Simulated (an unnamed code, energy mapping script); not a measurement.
# CrBr2 in a distorted CdI2 structure: J from the energies of magnetic orders

How strongly do the moments of CrBr2 in a distorted CdI2 structure couple under PBE+U (4.55 eV)? The plan is to run several orders and fit a Heisenberg model.

Calculated with the unnamed code; PBE with U = 4.55 eV on Cr d, ortho-atomic projectors; plane waves, U on orthogonalised atomic orbitals unless named otherwise, collinear spin, no spin–orbit coupling.

This is a report of a sequence of runs, with most program output left out.

**1. Set-up**

It takes space group C2/m (No. 12, monoclinic). The conventional cell has a = 6.495 Å, b = 3.983 Å, c = 6.156 Å, α = 90.00°, β = 91.89°, γ = 90.00°. Nearest to Cr lie 6 Br at 2.55 to 2.77 Å. Nearest to Br lie 3 Cr at 2.55 to 2.77 Å. CdI2 prototype, lattice guessed from radii. Farther neighbours and most contacts between anions are not listed.

As a file:

```cif
data_structure
_symmetry_space_group_name_H-M 'C2/m'
_symmetry_Int_Tables_number 12
_cell_length_a 6.4948
_cell_length_b 3.9825
_cell_length_c 6.1562
_cell_angle_alpha 90.000
_cell_angle_beta 91.892
_cell_angle_gamma 90.000
_cell_volume 159.15
loop_
_atom_site_label
_atom_site_type_symbol
_atom_site_symmetry_multiplicity
_atom_site_Wyckoff_symbol
_atom_site_fract_x
_atom_site_fract_y
_atom_site_fract_z
_atom_site_occupancy
Cr1 Cr 2 a 0.00000 0.00000 0.00000 1
Br1 Br 4 i 0.32434 0.00000 0.24549 1
```

This cell was built for the study (CdI2 prototype, lattice guessed from radii), not taken from an experiment; the compound need not form in this structure.

The cell was relaxed beforehand in the unnamed code under PBE with U = 4.02 eV on Cr d, ortho-atomic projectors, D3(BJ) dispersion, from parallel moments.

The U corrects the self-interaction that lets semilocal functionals spread d and f electrons too far. Its value here is typed, not computed.

**2. Which atoms carry moments**

One run in the crystal's own cell, under PBEsol with U = 3.85 eV on Cr d, ortho-atomic projectors, shows which elements keep a moment. Transition or f elements with 0.3 μB or more enter the spin model; moments induced on other atoms do not.

Input file input.yaml:

```yaml
crystal:
  lattice:
    - [3.80759586, -0.100960435, 0.05348657]
    - [-1.991282667, 3.448942757, 0.0]
    - [0.088252738, 0.050953628, 6.15533772]
  atoms:
    - { symbol: Cr, position: [0.0, 0.0, 0.0], spin: 3.0 }
    - { symbol: Br, position: [0.351325342, 0.675662671, 0.245491848] }
    - { symbol: Br, position: [0.648674658, 0.324337329, 0.754508152] }
magnetization:
  spin_polarized: true
kpoints:
  mp_grid: { grid: [8, 8, 4] }
hamiltonian:
  xc: pbesol
  hubbard:
    sites: [{ species: Cr, l: d, u_eff: 3.85 }]
    projectors: ortho-atomic
scf:
  occupations: { method: fermi_dirac, width: 0.05 }
output:
  eigenvalues: true
```

The run is started by

```
$ dft run input.yaml --threads 4 --pin off --max-ram 8192MiB --backend cpu --events-out ev --progress --plain --runs-dir out
```

Wall time 38 s (4 threads of Arm Neoverse V1, shared host); peak memory 1.1 GiB.

Spin moment in the sphere by atom:

| atom | spin moment in the sphere (μB) |
| --- | --- |
| Cr1 | 3.60 |
| Br2 | -0.05 |
| Br3 | -0.05 |

The run ends ferromagnetic; Cr carries the moments.

**3. A run to fix the orbital filling**

A corrected shell can settle in several orbital fillings. One parallel run, with an occupation width a fifth wider than the orders use, therefore is to supply the occupation matrices. All orders start from them.

input.yaml, the sections that differ from step 2:

```yaml
hamiltonian:
  xc: pbe
  hubbard:
    sites: [{ species: Cr, l: d, u_eff: 4.55 }]
    projectors: ortho-atomic
scf:
  occupations: { method: fermi_dirac, width: 0.036 }
# crystal, magnetization, kpoints, output: as in step 2
```

Wall time 36 s (4 threads); peak memory 1.1 GiB.

This step gave:

```
final state                       : ferromagnetic
electrons in the corrected shells : 4.595 e
largest moment                    : 3.612 μB
```

**4. Parallel start in cell A (6 atoms)**

The parallel order is the zero of energy for this cell and mesh.

Input file input.yaml:

```yaml
crystal:
  lattice:
    - [1.991282667, -3.448942757, 0.0]
    - [0.088252738, 0.050953628, 6.15533772]
    - [-5.623909053, -3.247021887, -0.10697314]
  atoms:
    - { symbol: Cr, position: [0.5, 0.0, 0.5], spin: 3.0 }
    - { symbol: Cr, position: [0.0, 0.0, 0.0], spin: 3.0 }
    - { symbol: Br, position: [0.0, 0.245491848, 0.324337329] }
    - { symbol: Br, position: [0.5, 0.245491848, 0.824337329] }
    - { symbol: Br, position: [0.5, 0.754508152, 0.175662671] }
    - { symbol: Br, position: [0.0, 0.754508152, 0.675662671] }
magnetization:
  spin_polarized: true
kpoints:
  mp_grid: { grid: [7, 4, 4] }
hamiltonian:
  xc: pbe
  hubbard:
    sites:
      - { species: Cr, l: d, u_eff: 4.55 }
      - { site: 0, l: d, u_eff: 4.55, starting_ns: [{ spin: up, occupation_matrix: cr1_major }, { spin: down, occupation_matrix: cr1_minor }] }
      - { site: 1, l: d, u_eff: 4.55, starting_ns: [{ spin: up, occupation_matrix: cr1_major }, { spin: down, occupation_matrix: cr1_minor }] }
    projectors: ortho-atomic
    occupation_matrices:
      cr1_major:
        matrix:
          - [0.994, -0.01, -0.006, -0.004, -0.007]
          - [-0.01, 0.651, -0.197, -0.138, -0.24]
          - [-0.006, -0.197, 0.879, -0.081, -0.138]
          - [-0.004, -0.138, -0.081, 0.939, -0.096]
          - [-0.007, -0.24, -0.138, -0.096, 0.828]
      cr1_minor:
        matrix:
          - [0.026, 0.005, 0.003, -0.001, -0.002]
          - [0.005, 0.092, 0.018, 0.014, 0.049]
          - [0.003, 0.018, 0.071, 0.033, 0.014]
          - [-0.001, 0.014, 0.033, 0.054, 0.006]
          - [-0.002, 0.049, 0.014, 0.006, 0.061]
scf:
  occupations: { method: fermi_dirac, width: 0.03 }
output:
  eigenvalues: true
  write_density: true
  write_potential: true
  elf: true
  volumetric_format: npy
```

Wall time 31 s (4 threads); peak memory 0.89 GiB.

Spin moment in the sphere by atom:

| atom | spin moment in the sphere (μB) |
| --- | --- |
| Cr1 | 3.61 |
| Cr2 | 3.61 |
| Br3 | -0.05 |
| Br4 | -0.05 |
| Br5 | -0.05 |
| Br6 | -0.05 |

The run ends ferromagnetic.

Spin density in the bc plane at fractional x = 0.000, with atoms of Cr and Br within 0.2 Å of it.

Ten even steps from '_' (0.0 e/Å³) to '@' (4.9 e/Å³), each cell a mean:
```
##--__________________________..==
..________________________________
__________________________________
__________________________________
__________________________________
__________________________________
__________________________________
__________________________________
__________________________________
__________________________________
__________________________________
__________________________________
__________________________________
__________________________________
__________________________________
--______________________________--
@@==..________________________::##
```
Columns run along b (6.2 Å), rows up along c (6.5 Å). Atoms in or near the plane, at fractional coordinates: Cr at (0.00, 0.00), Br at (0.25, 0.32), Br at (0.75, 0.68).

ELF in the bc plane at fractional x = 0.000, with atoms of Cr and Br within 0.2 Å of it. It is the smooth field of the valence electrons, not physical close to the nuclei.

Ten even steps from '0' (0.00) to '9' (0.93), each cell a mean:
```
97310000000011158
63100000002454213
11000000026888841
10000000158987985
20000000279821586
20000000389600487
10000000169844886
01245430037888873
13788874003677631
26887897300122100
48830499500000000
48710299610000001
47864798400000001
15899986200000001
21367753000000013
74112210000000137
98410000000001269
```
Columns run along b (6.2 Å), rows up along c (6.5 Å). Atoms in or near the plane, at fractional coordinates: Cr at (0.00, 0.00), Br at (0.25, 0.32), Br at (0.75, 0.68).

**5. Order 2: compensated +−, cell A of 6 atoms**

This order reverses 4 of the 4 neighbours at 3.81 Å, 0 of the 2 neighbours at 3.98 Å and 0 of the 2 neighbours at 6.16 Å, counted for an average magnetic atom.

input.yaml: that of step 4 with these lines changed.

```diff
@@ -7,3 +7,3 @@
     - { symbol: Cr, position: [0.5, 0.0, 0.5], spin: 3.0 }
-    - { symbol: Cr, position: [0.0, 0.0, 0.0], spin: 3.0 }
+    - { symbol: Cr, position: [0.0, 0.0, 0.0], spin: -3.0 }
     - { symbol: Br, position: [0.0, 0.245491848, 0.324337329] }
@@ -22,3 +22,3 @@
       - { site: 0, l: d, u_eff: 4.55, starting_ns: [{ spin: up, occupation_matrix: cr1_major }, { spin: down, occupation_matrix: cr1_minor }] }
-      - { site: 1, l: d, u_eff: 4.55, starting_ns: [{ spin: up, occupation_matrix: cr1_major }, { spin: down, occupation_matrix: cr1_minor }] }
+      - { site: 1, l: d, u_eff: 4.55, starting_ns: [{ spin: up, occupation_matrix: cr1_minor }, { spin: down, occupation_matrix: cr1_major }] }
     projectors: ortho-atomic
```

Elapsed: 34 s, on 4 threads; peak memory 0.91 GiB; 2 min of CPU time.

Spin moment in the sphere by atom:

| atom | spin moment in the sphere (μB) |
| --- | --- |
| Cr1 | 3.60 |
| Cr2 | -3.60 |
| Br3 | 0.02 |
| Br4 | -0.02 |
| Br5 | -0.02 |
| Br6 | 0.02 |

The run ends antiferromagnetic, 6.20 meV a magnetic atom below the parallel order of its cell.

Spin density in the bc plane at fractional x = 0.000, with atoms of Cr and Br within 0.2 Å of it.

Ten even steps from '0' (-4.8 e/Å³) to '9' (0.0 e/Å³), each cell a mean:
```
26999999999999985
88999999999999999
99999999999999999
99999999999999999
99999999999999999
99999999999999999
99999999999999999
99999999999999999
99999999999999999
99999999999999999
99999999999999999
99999999999999999
99999999999999999
99999999999999999
99999999999999999
69999999999999996
05899999999999972
```
Columns run along b (6.2 Å), rows up along c (6.5 Å). Atoms in or near the plane, at fractional coordinates: Cr at (0.00, 0.00), Br at (0.25, 0.32), Br at (0.75, 0.68).

ELF in the bc plane at fractional x = 0.000, with atoms of Cr and Br within 0.2 Å of it. It is the smooth field of the valence electrons, not physical close to the nuclei.

Values, 9 rows by 16 columns, each cell a mean:
```
0.74 0.50 0.18 0.10 0.06 0.03 0.01 0.01 0.02 0.08 0.18 0.27 0.29 0.21 0.28 0.58
0.18 0.12 0.08 0.06 0.04 0.02 0.01 0.02 0.20 0.58 0.77 0.81 0.80 0.79 0.59 0.29
0.24 0.06 0.03 0.02 0.02 0.01 0.01 0.08 0.52 0.85 0.83 0.32 0.12 0.43 0.82 0.65
0.16 0.06 0.09 0.15 0.16 0.12 0.05 0.05 0.37 0.77 0.85 0.58 0.45 0.70 0.81 0.55
0.13 0.39 0.66 0.76 0.77 0.73 0.57 0.23 0.06 0.24 0.50 0.63 0.65 0.58 0.38 0.15
0.40 0.76 0.76 0.34 0.24 0.64 0.88 0.71 0.23 0.02 0.03 0.05 0.06 0.05 0.04 0.08
0.40 0.75 0.77 0.40 0.35 0.72 0.87 0.70 0.22 0.02 0.01 0.02 0.03 0.03 0.05 0.11
0.24 0.27 0.54 0.72 0.74 0.70 0.56 0.27 0.04 0.01 0.02 0.04 0.06 0.08 0.12 0.24
0.85 0.61 0.26 0.16 0.16 0.11 0.05 0.01 0.00 0.01 0.02 0.04 0.09 0.15 0.43 0.78
```
Columns run along b (6.2 Å), rows up along c (6.5 Å). Atoms in or near the plane, at fractional coordinates: Cr at (0.00, 0.00), Br at (0.25, 0.32), Br at (0.75, 0.68).

**6. Parallel start in cell B (6 atoms)**

The parallel order again, as the reference for this cell.

This run holds the same structure in another cell (a 3.983 → 3.809 Å, c 6.495 → 6.799 Å, α 91.9 → 90.9°, β 90.0 → 93.0°, γ 90.0 → 91.6°).

Input file input.yaml:

```yaml
crystal:
  lattice:
    - [3.80759586, -0.100960435, 0.05348657]
    - [-0.088252738, -0.050953628, -6.15533772]
    - [-0.174969474, 6.796925079, 0.05348657]
  atoms:
    - { symbol: Cr, position: [0.0, 0.0, 0.0], spin: 3.0 }
    - { symbol: Cr, position: [0.5, 0.0, 0.5], spin: 3.0 }
    - { symbol: Br, position: [0.013494006, 0.754508152, 0.337831336] }
    - { symbol: Br, position: [0.513494006, 0.754508152, 0.837831336] }
    - { symbol: Br, position: [0.486505994, 0.245491848, 0.162168664] }
    - { symbol: Br, position: [0.986505994, 0.245491848, 0.662168664] }
magnetization:
  spin_polarized: true
kpoints:
  mp_grid: { grid: [7, 4, 4] }
hamiltonian:
  xc: pbe
  hubbard:
    sites:
      - { species: Cr, l: d, u_eff: 4.55 }
      - { site: 0, l: d, u_eff: 4.55, starting_ns: [{ spin: up, occupation_matrix: cr1_major }, { spin: down, occupation_matrix: cr1_minor }] }
      - { site: 1, l: d, u_eff: 4.55, starting_ns: [{ spin: up, occupation_matrix: cr1_major }, { spin: down, occupation_matrix: cr1_minor }] }
    projectors: ortho-atomic
    occupation_matrices:
      cr1_major:
        matrix:
          - [0.994, -0.01, -0.006, -0.004, -0.007]
          - [-0.01, 0.651, -0.197, -0.138, -0.24]
          - [-0.006, -0.197, 0.879, -0.081, -0.138]
          - [-0.004, -0.138, -0.081, 0.939, -0.096]
          - [-0.007, -0.24, -0.138, -0.096, 0.828]
      cr1_minor:
        matrix:
          - [0.026, 0.005, 0.003, -0.001, -0.002]
          - [0.005, 0.092, 0.018, 0.014, 0.049]
          - [0.003, 0.018, 0.071, 0.033, 0.014]
          - [-0.001, 0.014, 0.033, 0.054, 0.006]
          - [-0.002, 0.049, 0.014, 0.006, 0.061]
scf:
  occupations: { method: fermi_dirac, width: 0.03 }
output:
  eigenvalues: true
```

Wall time 29 s (4 threads); peak memory 0.87 GiB.

The run ends ferromagnetic. For each magnetic atom its energy differs from the parallel run of the first cell by 0.00 meV, an error that one common reference would have brought in.

**7. Run 4 (compensated +−; cell B, 6 atoms)**

This order reverses 2 of the 4 neighbours at 3.81 Å, 2 of the 2 neighbours at 3.98 Å and 0 of the 2 neighbours at 6.16 Å, counted for an average magnetic atom.

input.yaml: that of step 6 with these lines changed.

```diff
@@ -7,3 +7,3 @@
     - { symbol: Cr, position: [0.0, 0.0, 0.0], spin: 3.0 }
-    - { symbol: Cr, position: [0.5, 0.0, 0.5], spin: 3.0 }
+    - { symbol: Cr, position: [0.5, 0.0, 0.5], spin: -3.0 }
     - { symbol: Br, position: [0.013494006, 0.754508152, 0.337831336] }
@@ -22,3 +22,3 @@
       - { site: 0, l: d, u_eff: 4.55, starting_ns: [{ spin: up, occupation_matrix: cr1_major }, { spin: down, occupation_matrix: cr1_minor }] }
-      - { site: 1, l: d, u_eff: 4.55, starting_ns: [{ spin: up, occupation_matrix: cr1_major }, { spin: down, occupation_matrix: cr1_minor }] }
+      - { site: 1, l: d, u_eff: 4.55, starting_ns: [{ spin: up, occupation_matrix: cr1_minor }, { spin: down, occupation_matrix: cr1_major }] }
     projectors: ortho-atomic
```

Elapsed: 22 s, on 4 threads; peak memory 0.88 GiB; 78 s of CPU time.

The run ends antiferromagnetic, 4.60 meV a magnetic atom above the parallel order of its cell.

**8. Order 5: parallel, cell C of 6 atoms**

A new cell needs its own zero of energy.

This run holds the same structure in another cell (a 3.809 → 3.983 Å, b 6.156 → 6.495 Å, c 6.799 → 7.148 Å, α 90.9 → 115.2°, β 93.0 → 106.2°, γ 91.6 → 90.0°).

Input file input.yaml:

```yaml
crystal:
  lattice:
    - [1.991282667, -3.448942757, 0.0]
    - [5.623909053, 3.247021887, 0.10697314]
    - [-3.719343122, 0.151914063, 6.10185115]
  atoms:
    - { symbol: Cr, position: [0.0, 0.0, 0.0], spin: 3.0 }
    - { symbol: Cr, position: [0.5, 0.5, 0.0], spin: 3.0 }
    - { symbol: Br, position: [0.622745924, 0.298408595, 0.245491848] }
    - { symbol: Br, position: [0.122745924, 0.798408595, 0.245491848] }
    - { symbol: Br, position: [0.377254076, 0.701591405, 0.754508152] }
    - { symbol: Br, position: [0.877254076, 0.201591405, 0.754508152] }
magnetization:
  spin_polarized: true
kpoints:
  mp_grid: { grid: [7, 5, 7] }
hamiltonian:
  xc: pbe
  hubbard:
    sites:
      - { species: Cr, l: d, u_eff: 4.55 }
      - { site: 0, l: d, u_eff: 4.55, starting_ns: [{ spin: up, occupation_matrix: cr1_major }, { spin: down, occupation_matrix: cr1_minor }] }
      - { site: 1, l: d, u_eff: 4.55, starting_ns: [{ spin: up, occupation_matrix: cr1_major }, { spin: down, occupation_matrix: cr1_minor }] }
    projectors: ortho-atomic
    occupation_matrices:
      cr1_major:
        matrix:
          - [0.994, -0.01, -0.006, -0.004, -0.007]
          - [-0.01, 0.651, -0.197, -0.138, -0.24]
          - [-0.006, -0.197, 0.879, -0.081, -0.138]
          - [-0.004, -0.138, -0.081, 0.939, -0.096]
          - [-0.007, -0.24, -0.138, -0.096, 0.828]
      cr1_minor:
        matrix:
          - [0.026, 0.005, 0.003, -0.001, -0.002]
          - [0.005, 0.092, 0.018, 0.014, 0.049]
          - [0.003, 0.018, 0.071, 0.033, 0.014]
          - [-0.001, 0.014, 0.033, 0.054, 0.006]
          - [-0.002, 0.049, 0.014, 0.006, 0.061]
scf:
  occupations: { method: fermi_dirac, width: 0.03 }
output:
  eigenvalues: true
```

Wall time 56 s (4 threads); peak memory 1.4 GiB; 3.5 min of CPU time.

The run ends ferromagnetic. For each magnetic atom its energy differs from the parallel run of the first cell by 0.05 meV, an error that one common reference would have brought in.

**9. Order 6: compensated +−, cell C of 6 atoms**

This order reverses 4 of the 4 neighbours at 3.81 Å, 0 of the 2 neighbours at 3.98 Å and 2 of the 2 neighbours at 6.16 Å, counted for an average magnetic atom.

input.yaml: that of step 8 with these lines changed.

```diff
@@ -7,3 +7,3 @@
     - { symbol: Cr, position: [0.0, 0.0, 0.0], spin: 3.0 }
-    - { symbol: Cr, position: [0.5, 0.5, 0.0], spin: 3.0 }
+    - { symbol: Cr, position: [0.5, 0.5, 0.0], spin: -3.0 }
     - { symbol: Br, position: [0.622745924, 0.298408595, 0.245491848] }
@@ -22,3 +22,3 @@
       - { site: 0, l: d, u_eff: 4.55, starting_ns: [{ spin: up, occupation_matrix: cr1_major }, { spin: down, occupation_matrix: cr1_minor }] }
-      - { site: 1, l: d, u_eff: 4.55, starting_ns: [{ spin: up, occupation_matrix: cr1_major }, { spin: down, occupation_matrix: cr1_minor }] }
+      - { site: 1, l: d, u_eff: 4.55, starting_ns: [{ spin: up, occupation_matrix: cr1_minor }, { spin: down, occupation_matrix: cr1_major }] }
     projectors: ortho-atomic
```

Run time: 56 s. Hardware: 4 threads; peak memory 1.4 GiB.

The run ends antiferromagnetic, 7.10 meV a magnetic atom below the parallel order of its cell.

**10. Order 7: parallel, cell D of 6 atoms**

This run holds the same structure in another cell (a 3.983 → 3.809 Å, b 6.495 → 3.809 Å, c 7.148 → 12.312 Å, α 115.2 → 88.4°, β 106.2 → 88.4°, γ 90.0 → 63.0°).

Input file input.yaml:

```yaml
crystal:
  lattice:
    - [3.80759586, -0.100960435, 0.05348657]
    - [1.816313193, 3.347982322, 0.05348657]
    - [0.176505476, 0.101907256, 12.31067544]
  atoms:
    - { symbol: Cr, position: [0.0, 0.0, 0.0], spin: 3.0 }
    - { symbol: Cr, position: [0.0, 0.0, 0.5], spin: 3.0 }
    - { symbol: Br, position: [0.675662671, 0.675662671, 0.122745924] }
    - { symbol: Br, position: [0.675662671, 0.675662671, 0.622745924] }
    - { symbol: Br, position: [0.324337329, 0.324337329, 0.377254076] }
    - { symbol: Br, position: [0.324337329, 0.324337329, 0.877254076] }
magnetization:
  spin_polarized: true
kpoints:
  mp_grid: { grid: [8, 8, 2] }
hamiltonian:
  xc: pbe
  hubbard:
    sites:
      - { species: Cr, l: d, u_eff: 4.55 }
      - { site: 0, l: d, u_eff: 4.55, starting_ns: [{ spin: up, occupation_matrix: cr1_major }, { spin: down, occupation_matrix: cr1_minor }] }
      - { site: 1, l: d, u_eff: 4.55, starting_ns: [{ spin: up, occupation_matrix: cr1_major }, { spin: down, occupation_matrix: cr1_minor }] }
    projectors: ortho-atomic
    occupation_matrices:
      cr1_major:
        matrix:
          - [0.994, -0.01, -0.006, -0.004, -0.007]
          - [-0.01, 0.651, -0.197, -0.138, -0.24]
          - [-0.006, -0.197, 0.879, -0.081, -0.138]
          - [-0.004, -0.138, -0.081, 0.939, -0.096]
          - [-0.007, -0.24, -0.138, -0.096, 0.828]
      cr1_minor:
        matrix:
          - [0.026, 0.005, 0.003, -0.001, -0.002]
          - [0.005, 0.092, 0.018, 0.014, 0.049]
          - [0.003, 0.018, 0.071, 0.033, 0.014]
          - [-0.001, 0.014, 0.033, 0.054, 0.006]
          - [-0.002, 0.049, 0.014, 0.006, 0.061]
scf:
  occupations: { method: fermi_dirac, width: 0.03 }
output:
  eigenvalues: true
```

The job ended after 32 s (4 threads; peak memory 0.93 GiB).

The run ends ferromagnetic. For each magnetic atom its energy differs from the parallel run of the first cell by 0.01 meV, an error that one common reference would have brought in.

[end of part 1 of 2]

[Logs and program files are shortened in this print: banners, set-up blocks, solver, clock and traceback lines can be left out without a mark of their own.]

[Logs are printed without paths, hosts, clocks, repeated set-up lines and the standing remarks that a program may print on its own settings, such as how far it seeks lower states.]

[Hosts, paths, dates, database ids (printed as entryN), source tags and the programs' standing remarks are cut or masked in the printed files.]

[Where a cell is said to come from a database of computed structures, the database is the Materials Project.]
